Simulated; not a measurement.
# Simulated STM of 2H-CrSTe, 2 layers, 2H stacking, part 2 of 2

What would an STM show on 2H-CrSTe, 2 layers, 2H stacking at several biases?

Plane-wave DFT, r2SCAN-D4, built-in PAW (the session's first sound run).

So far. Step 2 (Relaxing the slab): The lattice constant a goes from 3.365 to 3.264 Å.

## 3. Band densities for the images (continued)

Band density in the ca plane at fractional y = 0.667, with atoms of Te and S and Cr within 0.2 Å of it.

Values in Å⁻³, 5 rows by 16 columns, each cell a mean:
```
0.0 0.0 0.0 0.0 0.0 0.0 0.0 0.0 0.1 0.1 0.0 0.0 0.1 0.1 0.1 0.1
0.0 0.0 0.0 0.0 0.0 0.0 0.1 0.1 0.1 0.1 0.0 0.0 0.0 0.1 0.1 0.1
0.0 0.0 0.0 0.0 0.0 0.0 0.1 0.1 0.1 0.1 0.1 0.1 0.0 0.0 0.2 1.1
0.0 0.0 0.0 0.0 0.0 0.0 0.1 0.1 0.1 0.1 0.2 0.2 0.0 0.0 0.3 1.8
0.0 0.0 0.0 0.0 0.0 0.0 0.1 0.1 0.1 0.1 0.1 0.0 0.0 0.1 0.1 0.3
```
Columns run along c (16.0 Å, from fractional 0.05 to 0.65 of the cell), rows up along a (3.3 Å). Atoms in or near the plane, at fractional coordinates: Te at (0.32, 0.33), S at (0.44, 0.33), Cr at (0.63, 0.33).

By hand: a state at energy E under a flat barrier decays with κ = 0.512 √(barrier in eV) Å⁻¹. For the window at +1 V the mean barrier is 5.82 − (+0.50) = 5.32 eV, so κ = 1.18 Å⁻¹ for states at the zone centre; the fit gives 1.28 Å⁻¹. It is larger, as for states with momentum along the surface, which decay faster.

Over the biases and setpoints the corrugation runs from 0.015 to 0.45 Å.

## 4. A changed input

A run with a changed input: it repeats the earlier run that gave the images with kpoints.mp_grid.grid from [24, 24, 1] to [5, 5, 1]; its output block differs too.

Input file input.yaml:

```yaml
crystal:
  lattice:
    - [3.2644948529, 0.0, 0.0]
    - [-1.6322474265, 2.8271354732, 0.0]
    - [0.0, 0.0, 26.5706402225]
  atoms:
    - { symbol: Te, position: [0.3333333333, 0.6666666667, 0.3199019643] }
    - { symbol: Cr, position: [0.0, 0.0, 0.3874319928] }
    - { symbol: S, position: [0.3333333333, 0.6666666667, 0.4378279684] }
    - { symbol: Te, position: [0.0, 0.0, 0.5619643098] }
    - { symbol: Cr, position: [0.3333333333, 0.6666666667, 0.6299714369] }
    - { symbol: S, position: [0.0, 0.0, 0.6800980357] }
kpoints:
  mp_grid: { grid: [5, 5, 1] }
hamiltonian:
  xc: r2scan
  dispersion: d4
scf:
  occupations: { method: fermi_dirac, width: 0.05 }
  convergence: { dr2_threshold: 1.0e-09 }
  n_extra_bands: 13
efield:
  axis: 3
  dipole_correction: true
  ramp_position: 0.97
  ramp_width: 0.06
output:
  band_densities: [{ e_range: [-1.5, 0] }, { e_range: [0, 1.5] }]
  write_potential: true
  write_density: true
  volumetric_format: npy
```

On the command line:

```bash
> dft run input.yaml --threads 4 --pin off --max-ram 6144MiB --backend cpu --events-out ev --progress --plain --runs-dir out
```

Elapsed: 6.9 s, on 4 threads of AMD EPYC 7R43, shared host; peak memory 1 GiB; 26 s of CPU time.

| quantity | this run | earlier run | difference |
| --- | --- | --- | --- |
| work function, upper face (eV) | 5.840 | 5.817 | 0.023 |
| work function, lower face (eV) | 3.952 | 3.948 | 0.0033 |
| dipole along the normal (e·Å) | -0.09634 | -0.09531 | -0.0010 |
| decay constant at -1.5 V (Å⁻¹) | 1.377 | 1.342 | 0.035 |
| corrugation at -1.5 V, setpoint from 3 Å (Å) | 0.4583 | 0.4075 | 0.051 |
| decay constant at +1.5 V (Å⁻¹) | 1.248 | 1.274 | -0.027 |
| corrugation at +1.5 V, setpoint from 3 Å (Å) | 0.2066 | 0.2345 | -0.028 |

What moves beyond 0.01 in its unit (for the dipole 0.5 % and 5e-5 e·Å, for corrugations under 0.1 Å a tenth of their size): corrugation at -1.5 V, setpoint from 3 Å (+0.0508 Å), decay constant at -1.5 V (+0.0348 Å⁻¹), corrugation at +1.5 V, setpoint from 3 Å (-0.0279 Å), decay constant at +1.5 V (-0.0267 Å⁻¹) and work function, upper face (+0.0234 eV), among others.

The change shows in the results, which are not taken further.

## 5. A changed input

Another changed input: it repeats the earlier run that gave the images with efield.dipole_correction from true to false and efield.amplitude to 0.1; its output block differs too.

Changes to input.yaml since step 4:

```diff
@@ -13,3 +13,3 @@
 kpoints:
-  mp_grid: { grid: [5, 5, 1] }
+  mp_grid: { grid: [24, 24, 1] }
 hamiltonian:
@@ -23,5 +23,6 @@
   axis: 3
-  dipole_correction: true
+  dipole_correction: false
   ramp_position: 0.97
   ramp_width: 0.06
+  amplitude: 0.1
 output:
```

It took 63 s on 4 threads; peak memory 1.7 GiB.

| quantity | this run | earlier run | difference |
| --- | --- | --- | --- |
| dipole along the normal (e·Å) | -0.06219 | -0.09531 | 0.033 |
| decay constant at -1.5 V (Å⁻¹) | 1.361 | 1.342 | 0.019 |
| corrugation at -1.5 V, setpoint from 3 Å (Å) | 0.4072 | 0.4075 | -2.5e-4 |
| decay constant at +1.5 V (Å⁻¹) | 1.294 | 1.274 | 0.020 |
| corrugation at +1.5 V, setpoint from 3 Å (Å) | 0.2351 | 0.2345 | 5.9e-4 |

The applied field differs between the two, so the dipoles differ in any case.

With the dipole correction off, the periodic images add a field of their own to the typed one.

Besides the dipole, what moves beyond 0.01 in its unit (for the dipole 0.5 % and 5e-5 e·Å, for corrugations under 0.1 Å a tenth of their size): decay constant at +1.5 V (+0.0197 Å⁻¹) and decay constant at -1.5 V (+0.0187 Å⁻¹).

These numbers are not those of the isolated slab.

## 6. Outcome

| Quantity | Value |
| --- | --- |
| work function | 5.82 eV |
| filled states, sample bias -1 V, setpoint the mean density at 3 Å | corrugation 0.40 Å, highest over S |
| filled states, sample bias -1 V, setpoint the mean density at 5 Å | corrugation 0.063 Å, highest over S |
| filled states, sample bias -1.5 V, setpoint the mean density at 3 Å | corrugation 0.41 Å, highest over S |
| filled states, sample bias -1.5 V, setpoint the mean density at 5 Å | corrugation 0.065 Å, highest over S |
| filled states, sample bias -2.5 V, setpoint the mean density at 3 Å | corrugation 0.45 Å, highest over S |
| filled states, sample bias -2.5 V, setpoint the mean density at 5 Å | corrugation 0.084 Å, highest over S |
| empty states, sample bias +1 V, setpoint the mean density at 3 Å | corrugation 0.24 Å, highest over S |
| empty states, sample bias +1 V, setpoint the mean density at 5 Å | corrugation 0.042 Å, highest over S |
| empty states, sample bias +1.5 V, setpoint the mean density at 3 Å | corrugation 0.23 Å, highest over S |
| empty states, sample bias +1.5 V, setpoint the mean density at 5 Å | corrugation 0.040 Å, highest over S |
| empty states, sample bias +2.5 V, setpoint the mean density at 3 Å | corrugation 0.12 Å, highest over S |
| empty states, sample bias +2.5 V, setpoint the mean density at 5 Å | corrugation 0.015 Å, highest over S |

The bright spots lie over S in the filled states and over S in the empty states, with corrugations from 0.015 to 0.45 Å. Between 3 and 5 Å the density falls as exp(−2κz) with κ from 1.17 to 1.42 Å⁻¹, so the current drops by a factor of 10 to 17 per ångström. The Tersoff-Hamann model takes an s-wave tip and leaves out forces between tip and sample. The main runs have no spin polarisation; a magnetic state could lie lower and would change these results. Spin-orbit coupling is left out, which matters for the bands of elements this heavy.

[Logs are printed without paths, hosts, clocks, repeated set-up lines and the standing remarks that a program may print on its own settings, such as how far it seeks lower states.]

[Hosts, paths, dates, database ids (printed as entryN), source tags and the programs' standing remarks are cut or masked in the printed files.]
